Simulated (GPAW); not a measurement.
**Collinear magnetic orders of 1 ML Ni on Ru(0001), fcc site, 3 substrate layers with GPAW**

Wanted: the moments of 1 ML Ni on Ru(0001), fcc site, 3 substrate layers and the energy of each order that was tried.

Method: PBE; plane waves with GPAW's PAW setups, scalar-relativistic, in GPAW 26.7.0.

Report form: the programs' logs are mostly left out.

**1. Set-up**

The cell holds 4 atoms: 3 Ru and 1 Ni. Its edges and angles: a = 2.706 Å, b = 2.706 Å, c = 20.351 Å, α = 90.0°, β = 90.0°, γ = 120.0°. pseudomorphic film on the substrate's lattice, hard-sphere layer spacings, unrelaxed, 14 A of vacuum. Vacuum lies along c.

**2. Order 1, typed as ferro +**

The parallel start comes first: it fits the smallest cell, keeps the most symmetry and shows whether parallel moments form.

Input file order1.py:

```python
import json
import numpy as np
from ase import Atoms
from ase.parallel import paropen, parprint
from gpaw import GPAW

atoms = Atoms(['Ru', 'Ru', 'Ru', 'Ni'],
    cell=[[2.7058, 0.0, 0.0],
         [-1.3529, 2.343292, 0.0],
         [0.0, 0.0, 20.351364]],
    scaled_positions=[[0.0, 0.0, 0.343957],
         [0.666667, 0.333333, 0.449157],
         [0.0, 0.0, 0.554356],
         [0.333333, 0.666667, 0.656043]],
    pbc=True,
    magmoms=[0.0, 0.0, 0.0, 1.0])
atoms.calc = GPAW(mode={'name': 'pw', 'ecut': 500},
    xc='PBE',
    kpts={'size': (14, 14, 1), 'gamma': True},
    occupations={'name': 'fermi-dirac', 'width': 0.05},
    convergence={'density': 1e-05, 'energy': 1e-05},
    maxiter=250,
    symmetry={'tolerance': 1e-4},
    txt='order1.txt')
e = atoms.get_potential_energy(force_consistent=True)
res = {'free_energy': e, 'energy_sigma0': atoms.get_potential_energy(), 'fermi_energy': atoms.calc.get_fermi_level()}
res['moments'] = atoms.get_magnetic_moments().tolist()
res['total'] = atoms.get_magnetic_moment()
parprint('site moments (muB):', np.round(res['moments'], 3))
parprint(f"total moment: {res['total']:.3f} muB")
parprint(f'free energy: {e:.6f} eV')
atoms.calc.write('order1.gpw')
with paropen('results.json', 'w') as f:
    json.dump(res, f)
```

On the command line:

```bash
$ OMP_NUM_THREADS=1 mpirun -n 4 gpaw python order1.py > order1.log
```

Run time: 84 s. Hardware: 4 MPI ranks of Arm Neoverse V1, shared host; peak memory 0.96 GiB; 5.6 min of CPU time.

Spin moment in the augmentation sphere by atom:

| atom | spin moment in the augmentation sphere (μB) |
| --- | --- |
| Ru1 | -0.036 |
| Ru2 | -0.055 |
| Ru3 | 0.074 |
| Ni4 | 0.442 |

Numbers from this step:

```yaml
magnetization: 0.4000 μB
final_state: ferromagnetic
```

After 30 cycles the largest moment stands at 0.442 μB.

**3. Run 2 (antiferro q=(0,1/2,0) +-)**

Another pattern of signs weighs the neighbour shells otherwise.

The cell is doubled to 8 atoms to hold this order. Its mesh is chosen so that both cells sample the same points.

Input file order2.py:

```python
import json
import numpy as np
from ase import Atoms
from ase.parallel import paropen, parprint
from gpaw import GPAW

atoms = Atoms(['Ru', 'Ru', 'Ru', 'Ru', 'Ru', 'Ru', 'Ni', 'Ni'],
    cell=[[2.7058, 0.0, 0.0],
         [-2.7058, 4.686584, 0.0],
         [0.0, 0.0, 20.351364]],
    scaled_positions=[[0.0, 0.0, 0.343957],
         [0.0, 0.5, 0.343957],
         [0.666667, 0.1666665, 0.449157],
         [0.666667, 0.6666665, 0.449157],
         [0.0, 0.0, 0.554356],
         [0.0, 0.5, 0.554356],
         [0.333333, 0.3333335, 0.656043],
         [0.333333, 0.8333335, 0.656043]],
    pbc=True,
    magmoms=[0.0, 0.0, 0.0, 0.0, 0.0, 0.0, 1.0, -1.0])
atoms.calc = GPAW(mode={'name': 'pw', 'ecut': 500},
    xc='PBE',
    kpts={'size': (14, 7, 1), 'gamma': True},
    occupations={'name': 'fermi-dirac', 'width': 0.05},
    convergence={'density': 1e-05, 'energy': 1e-05},
    maxiter=250,
    symmetry={'tolerance': 1e-4},
    txt='order2.txt')
e = atoms.get_potential_energy(force_consistent=True)
res = {'free_energy': e, 'energy_sigma0': atoms.get_potential_energy(), 'fermi_energy': atoms.calc.get_fermi_level()}
res['moments'] = atoms.get_magnetic_moments().tolist()
res['total'] = atoms.get_magnetic_moment()
parprint('site moments (muB):', np.round(res['moments'], 3))
parprint(f"total moment: {res['total']:.3f} muB")
parprint(f'free energy: {e:.6f} eV')
atoms.calc.write('order2.gpw')
with paropen('results.json', 'w') as f:
    json.dump(res, f)
```

On the command line:

```bash
$ OMP_NUM_THREADS=1 mpirun -n 4 gpaw python order2.py > order2.log
```

It took 21 min on 4 MPI ranks; peak memory 2.1 GiB; 85 min of CPU time.

Spin moment in the augmentation sphere by atom:

| atom | spin moment in the augmentation sphere (μB) |
| --- | --- |
| Ru1 | -0.0002 |
| Ru2 | 0.0002 |
| Ru3 | 0.0001 |
| Ru4 | -0.0001 |
| Ru5 | -0.0001 |
| Ru6 | 0.0001 |
| Ni7 | 0.0004 |
| Ni8 | -0.0003 |

Read from the output:

* final state: non-magnetic

It lies 4.78 meV a seeded atom over the first start.

**4. Order 3, typed as no spin polarisation**

A run without seeds gives the energy of the state without moments.

Input file nospin.py:

```python
import json
import numpy as np
from ase import Atoms
from ase.parallel import paropen, parprint
from gpaw import GPAW

atoms = Atoms(['Ru', 'Ru', 'Ru', 'Ni'],
    cell=[[2.7058, 0.0, 0.0],
         [-1.3529, 2.343292, 0.0],
         [0.0, 0.0, 20.351364]],
    scaled_positions=[[0.0, 0.0, 0.343957],
         [0.666667, 0.333333, 0.449157],
         [0.0, 0.0, 0.554356],
         [0.333333, 0.666667, 0.656043]],
    pbc=True)
atoms.calc = GPAW(mode={'name': 'pw', 'ecut': 500},
    xc='PBE',
    kpts={'size': (14, 14, 1), 'gamma': True},
    occupations={'name': 'fermi-dirac', 'width': 0.05},
    convergence={'density': 1e-05, 'energy': 1e-05},
    maxiter=250,
    symmetry={'tolerance': 1e-4},
    txt='nospin.txt')
e = atoms.get_potential_energy(force_consistent=True)
res = {'free_energy': e, 'energy_sigma0': atoms.get_potential_energy(), 'fermi_energy': atoms.calc.get_fermi_level()}
parprint(f'free energy: {e:.6f} eV')
atoms.calc.write('nospin.gpw')
with paropen('results.json', 'w') as f:
    json.dump(res, f)
```

On the command line:

```bash
$ OMP_NUM_THREADS=1 mpirun -n 4 gpaw python nospin.py > nospin.log
```

It took 35 s on 4 MPI ranks; peak memory 0.83 GiB.

This step gave:

```
final state : non-magnetic (no spin polarisation)
```

It lies 4.78 meV a seeded atom over the first start.

**5. Energies of the orders**

These are free energies at a smearing of 0.05 eV, so its entropy term is in the differences. They are divided by the number of seeded atoms, so that cells of unlike size compare. Wavevectors q in the names are fractions of the reciprocal vectors of the first run's cell.

Orders:

| start | final state | typed order kept | energy over the lowest (meV a seeded atom) | largest site moment (μB) | net moment (μB a primitive cell) | mesh matched | CPU time (s) |
| --- | --- | --- | --- | --- | --- | --- | --- |
| ferro + | ferromagnetic | yes | 0 | 0.4421 | 0.4 | yes | 335.1 |
| antiferro q=(0,1/2,0) +- | non-magnetic | no | 4.781 | 3.86e-4 | 5.49e-5 | yes | 5093 |
| no spin polarisation | non-magnetic | - | 4.784 | 0 | 0 | yes | 137.9 |

**6. Results**

| Property | Result |
| --- | --- |
| lowest state found | ferromagnetic (typed ferro +) |
| largest site moment | 0.442 μB |
| next state | non-magnetic, 4.78 meV a seeded atom higher |
| energy gained by spin polarisation | 4.78 meV a seeded atom |

**Reading.** The lowest state found is ferromagnetic, reached from the start ferro +, with moments up to 0.442 μB. The two lowest states lie so close that the mesh, the functional or spin–orbit coupling could swap them. Spin polarisation gains little. 1 start left the typed pattern (a sign turned or a seeded moment died), so such an energy belongs to the state reached, not the one typed. Only 3 starts are shown; other collinear patterns, canted and longer-period orders are not.

[Logs and program files are shortened in this print: banners, set-up blocks, solver, clock and traceback lines can be left out without a mark of their own.]

[Logs are printed without paths, hosts, clocks, repeated set-up lines and the standing remarks that a program may print on its own settings, such as how far it seeks lower states.]

[Hosts, paths, dates, database ids (printed as entryN), source tags and the programs' standing remarks are cut or masked in the printed files.]

[Where a cell is said to come from a database of computed structures, the database is the Materials Project.]
